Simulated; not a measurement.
## What other settings do to the phonons of Ba2C (model cell, started as cuprite)

Aim: a phonon run on Ba2C (model cell, started as cuprite) at the usual settings, then tests of other inputs against it.

Method: DFT PBEsol, scalar-relativistic, plane waves, PAW.

Most raw output is cut from this account.

The structure was built from a prototype and need not be the compound's stable phase.

### Step 1. Starting point

The structure is cubic, space group Pn-3m (No. 224). Conventional cell: a = 6.182 Å, b = 6.182 Å, c = 6.182 Å, α = 90.00°, β = 90.00°, γ = 90.00°. Nearest to C lie 4 Ba at 2.68 Å. Nearest to Ba lie 2 C at 2.68 Å. Farther neighbours are not listed.

Coordinates:

```cif
data_structure
_symmetry_space_group_name_H-M 'Pn-3m:1'
_symmetry_Int_Tables_number 224
_cell_length_a 6.1821
_cell_length_b 6.1821
_cell_length_c 6.1821
_cell_angle_alpha 90.000
_cell_angle_beta 90.000
_cell_angle_gamma 90.000
_cell_volume 236.27
loop_
_atom_site_label
_atom_site_type_symbol
_atom_site_symmetry_multiplicity
_atom_site_Wyckoff_symbol
_atom_site_fract_x
_atom_site_fract_y
_atom_site_fract_z
_atom_site_occupancy
C1 C 2 a 0.00000 0.00000 0.00000 1
Ba1 Ba 4 b 0.25000 0.25000 0.25000 1
```

### Step 2. Linear response at the zone centre

The cell comes from relaxations at this level that are not shown. The zone centre comes first: it holds the modes that light can see, as far as symmetry allows. No field response is asked, since the mesh shows no gap.

input.yaml

```yaml
crystal:
  lattice:
    - [6.1820686643, 0.0, 0.0]
    - [0.0, 6.1820686643, 0.0]
    - [0.0, 0.0, 6.1820686643]
  atoms:
    - { symbol: C, position: [0.0, 0.0, 0.0] }
    - { symbol: C, position: [0.5, 0.5, 0.5] }
    - { symbol: Ba, position: [0.25, 0.25, 0.25] }
    - { symbol: Ba, position: [0.75, 0.75, 0.25] }
    - { symbol: Ba, position: [0.75, 0.25, 0.75] }
    - { symbol: Ba, position: [0.25, 0.75, 0.75] }
kpoints:
  mp_grid: { grid: [6, 6, 6] }
hamiltonian:
  xc: pbesol
scf:
  occupations: { method: methfessel_paxton, width: 0.2 }
output:
  eigenvalues: true
phonons:
  method: dfpt
```

The run is started by

```console
$ dft run input.yaml --threads 8 --pin off --max-ram 14336MiB --backend cpu --events-out ev --progress --plain --runs-dir out
```

Run time: 26 s. Hardware: 8 threads of Arm Neoverse V2, shared host; peak memory 2.5 GiB.

This step gave:

```
volume per atom                                         : 39.38 Å³
gap on the k-mesh                                       : 0 eV
sum-rule residual before enforcement                    : 2.60e-5 eV/Å²
point group                                             : m-3m
highest optical mode at the zone centre (no LO-TO term) : 202.8 cm⁻¹
lowest optical zone-centre mode                         : -114.3 cm⁻¹
```

Patterns of degenerate modes are one choice out of their space. The modes at Γ (shares of kinetic energy by element, %) (negative means imaginary):

| mode | frequency (cm⁻¹) | symmetry | C % | Ba % |
| --- | --- | --- | --- | --- |
| 1 | -114.3 | T1u | 34 | 66 |
| 2 | -114.3 | T1u | 34 | 66 |
| 3 | -114.3 | T1u | 34 | 66 |
| 4 | 0.0 | acoustic | 4 | 96 |
| 5 | 0.0 | acoustic | 4 | 96 |
| 6 | 0.0 | acoustic | 4 | 96 |
| 7 | 33.3 | T2u | 0 | 100 |
| 8 | 33.3 | T2u | 0 | 100 |
| 9 | 33.3 | T2u | 0 | 100 |
| 10 | 52.6 | Eu | 0 | 100 |
| 11 | 52.6 | Eu | 0 | 100 |
| 12 | 111.3 | A2u | 0 | 100 |
| 13 | 146.2 | T2g | 100 | 0 |
| 14 | 146.2 | T2g | 100 | 0 |
| 15 | 146.2 | T2g | 100 | 0 |
| 16 | 202.8 | T1u | 62 | 38 |
| 17 | 202.8 | T1u | 62 | 38 |
| 18 | 202.8 | T1u | 62 | 38 |

Displacements in mode 1 (-114.3 cm⁻¹), the largest set to 1:
```
C1  -0.14 -0.32  1.00
C2  -0.14 -0.32  1.00
Ba3  0.15  0.19 -0.14
Ba4 -0.26 -0.22  0.05
Ba5  0.27 -0.16 -0.01
Ba6 -0.13  0.25 -0.08
```

Displacements in mode 11 (52.6 cm⁻¹), the largest set to 1:
```
C1   0.00  0.00  0.00
C2   0.00  0.00  0.00
Ba3  0.63 -1.00  0.37
Ba4 -0.63  1.00  0.37
Ba5 -0.63 -1.00 -0.37
Ba6  0.63  1.00 -0.37
```

Before it was imposed, the acoustic sum rule was missed by 2.6e-5 eV/Å². Small misses are needed for a sound result but don't prove that mesh and cutoff are converged. The lowest optical mode is imaginary, 114.3i cm⁻¹, so the energy falls along it.

### Step 3. Phonons on a q mesh

Stability and thermal properties need the whole zone. Linear response on a 2×2×2 q mesh gives force constants as far as a supercell of that size would.

input.yaml: that of step 2 with these lines changed.

```diff
@@ -22 +22,8 @@
   method: dfpt
+  qmesh: [2, 2, 2]
+  temperatures: { t_max: 1000, t_step: 50 }
+  qpath:
+    path:
+      - [[0.0, 0.0, 0.0], [0.0, 0.5, 0.0], [0.5, 0.5, 0.0], [0.0, 0.0, 0.0], [0.5, 0.5, 0.5], [0.0, 0.5, 0.0]]
+      - [[0.5, 0.5, 0.5], [0.5, 0.5, 0.0]]
+    npoints: 10
```

Run time: 2 min. Hardware: 8 threads; peak memory 2.8 GiB.

This step gave:

- sum-rule residual before enforcement: 3.02e-5 eV/Å²
- lowest frequency on the path: -131.7 cm⁻¹
- highest frequency on the path or at a solved wavevector: 233.3 cm⁻¹
- lowest mode on the q mesh (acoustic modes at Γ apart): -131.7 cm⁻¹

Frequencies (cm⁻¹) solved at each irreducible wavevector; negative means imaginary. Frequencies by wavevector, by row:

| q in reciprocal lattice units | star | mode 1 | mode 2 | mode 3 | mode 4 | mode 16 | mode 17 | mode 18 |
| --- | --- | --- | --- | --- | --- | --- | --- | --- |
| 0 0 0 | 1 | -114.3 | -114.3 | -114.3 | 0 | 202.8 | 202.8 | 202.8 |
| 0 0 -0.5 | 3 | -131.7 | -131.7 | -117.8 | -117.8 | 115.6 | 233.3 | 233.3 |
| 0 -0.5 -0.5 | 3 | -75.6 | -75.6 | -58 | -58 | 141.9 | 209.1 | 209.1 |
| -0.5 -0.5 -0.5 | 1 | -78.4 | -78.4 | -78.4 | -70.5 | 206.1 | 206.1 | 206.1 |

Symmetry leaves 4 wavevectors to solve. The lowest mode among them, the acoustic zeros apart, lies at q = (0, 0, -0.5) and is imaginary, 131.7i cm⁻¹, so the energy falls along it.

### Step 4. Test: another q mesh

The change under test: another q mesh. The response couples k to k + q. Against the base run the input also has a cap on SCF iterations.

input.yaml: that of step 3 with these lines changed.

```diff
@@ -18,2 +18,3 @@
   occupations: { method: methfessel_paxton, width: 0.2 }
+  max_iter: 90
 output:
@@ -22,3 +23,3 @@
   method: dfpt
-  qmesh: [2, 2, 2]
+  qmesh: [5, 5, 5]
   temperatures: { t_max: 1000, t_step: 50 }
```

It took 9.9 s on 8 threads; peak memory 1.7 GiB.

The run ended with an error after its SCF cycle had converged; no result of it is taken.

The fault put into the input: a q mesh that the k mesh doesn't hold.

### Step 5. Test: Methfessel-Paxton smearing 0.05 eV

The change under test: Methfessel-Paxton smearing 0.05 eV. Smearing changes how the states near the Fermi level or the gap screen a displacement.

input.yaml: that of step 4 with these lines changed.

```diff
@@ -17,4 +17,3 @@
 scf:
-  occupations: { method: methfessel_paxton, width: 0.2 }
-  max_iter: 90
+  occupations: { method: methfessel_paxton, width: 0.05 }
 output:
@@ -23,3 +22,3 @@
   method: dfpt
-  qmesh: [5, 5, 5]
+  qmesh: [2, 2, 2]
   temperatures: { t_max: 1000, t_step: 50 }
```

Wall time 1.8 min (8 threads); peak memory 2.6 GiB.

This step gave:

| Quantity | Value |
| --- | --- |
| sum-rule residual before enforcement | 1.29e-5 eV/Å² |
| lowest frequency on the path | -210.5 cm⁻¹ |
| highest frequency on the path or at a solved wavevector | 233.2 cm⁻¹ |
| highest optical mode at the zone centre (no LO-TO term) | 205.6 cm⁻¹ |
| lowest optical zone-centre mode | -158.3 cm⁻¹ |
| lowest mode on the q mesh (acoustic modes at Γ apart) | -200.2 cm⁻¹ |

Frequencies (cm⁻¹) solved at each irreducible wavevector; negative means imaginary. Frequencies by wavevector, by row:

| q in reciprocal lattice units | star | mode 1 | mode 2 | mode 3 | mode 4 | mode 16 | mode 17 | mode 18 |
| --- | --- | --- | --- | --- | --- | --- | --- | --- |
| 0 0 0 | 1 | -158.3 | -158.3 | -158.3 | -112.6 | 205.6 | 205.6 | 205.6 |
| 0 0 -0.5 | 3 | -200.2 | -200.2 | -187.4 | -187.4 | 102.3 | 233.2 | 233.2 |
| 0 -0.5 -0.5 | 3 | -165.3 | -165.3 | -140.9 | -140.9 | 105.2 | 195.3 | 195.3 |
| -0.5 -0.5 -0.5 | 1 | -135.7 | -135.7 | -135.7 | -115.7 | 159.5 | 159.5 | 159.5 |

Patterns of degenerate modes are one choice out of their space. The modes at Γ (shares of kinetic energy by element, %) (negative means imaginary):

| mode | frequency (cm⁻¹) | symmetry | C % | Ba % |
| --- | --- | --- | --- | --- |
| 1 | -158.3 | T2g | 100 | 0 |
| 2 | -158.3 | T2g | 100 | 0 |
| 3 | -158.3 | T2g | 100 | 0 |
| 4 | -112.6 | T1u | 33 | 67 |
| 5 | -112.6 | T1u | 33 | 67 |
| 6 | -112.6 | T1u | 33 | 67 |
| 7 | 0.0 | acoustic | 4 | 96 |
| 8 | 0.0 | acoustic | 4 | 96 |
| 9 | 0.0 | acoustic | 4 | 96 |
| 10 | 25.2 | T2u | 0 | 100 |
| 11 | 25.2 | T2u | 0 | 100 |
| 12 | 25.2 | T2u | 0 | 100 |
| 13 | 38.5 | Eu | 0 | 100 |
| 14 | 38.5 | Eu | 0 | 100 |
| 15 | 110.7 | A2u | 0 | 100 |
| 16 | 205.6 | T1u | 63 | 37 |
| 17 | 205.6 | T1u | 63 | 37 |
| 18 | 205.6 | T1u | 63 | 37 |

Displacements in mode 2 (-158.3 cm⁻¹), the largest set to 1:
```
C1  -0.23  0.21 -1.00
C2   0.23 -0.21  1.00
Ba3  0.00  0.00  0.00
Ba4  0.00  0.00  0.00
Ba5  0.00  0.00  0.00
Ba6  0.00  0.00  0.00
```

Displacements in mode 18 (205.6 cm⁻¹), the largest set to 1:
```
C1   0.00 -0.34  1.00
C2   0.00 -0.34  1.00
Ba3 -0.07 -0.09 -0.01
Ba4  0.15  0.12 -0.08
Ba5 -0.15  0.12 -0.08
Ba6  0.07 -0.09 -0.01
```

With Methfessel-Paxton smearing 0.05 eV the modes on the same q mesh, paired by rank, move by up to 112.6 cm⁻¹.

### Step 6. Outcome

```
highest optical mode at the zone centre (no LO-TO term), base                               : 203 cm⁻¹
lowest optical zone-centre mode, base                                                       : -114 cm⁻¹
highest optical mode at the zone centre (no LO-TO term), Methfessel-Paxton smearing 0.05 eV : 206 cm⁻¹
lowest optical zone-centre mode, Methfessel-Paxton smearing 0.05 eV                         : -158 cm⁻¹
```

In words: With another q mesh the run ended with an error: a q mesh that the k mesh doesn't hold. With Methfessel-Paxton smearing 0.05 eV the modes on the same q mesh, paired by rank, move by up to 112.6 cm⁻¹. The base run itself has imaginary modes: it ran to its end, but the structure is not a minimum. With no gap, or one that is small against the smearing, the frequencies hang on the k mesh and the smearing, most of all near Kohn anomalies. Spin-orbit coupling is left out, which can matter for the heavy elements here. The starting cell was built on a prototype and not taken from a measurement, so the phase need not exist. These are harmonic frequencies at zero temperature: anharmonic shifts, linewidths and thermal expansion are left out.

[Logs are printed without paths, hosts, clocks, repeated set-up lines and the standing remarks that a program may print on its own settings, such as how far it seeks lower states.]

[Hosts, paths, dates, database ids (printed as entryN), source tags and the programs' standing remarks are cut or masked in the printed files.]
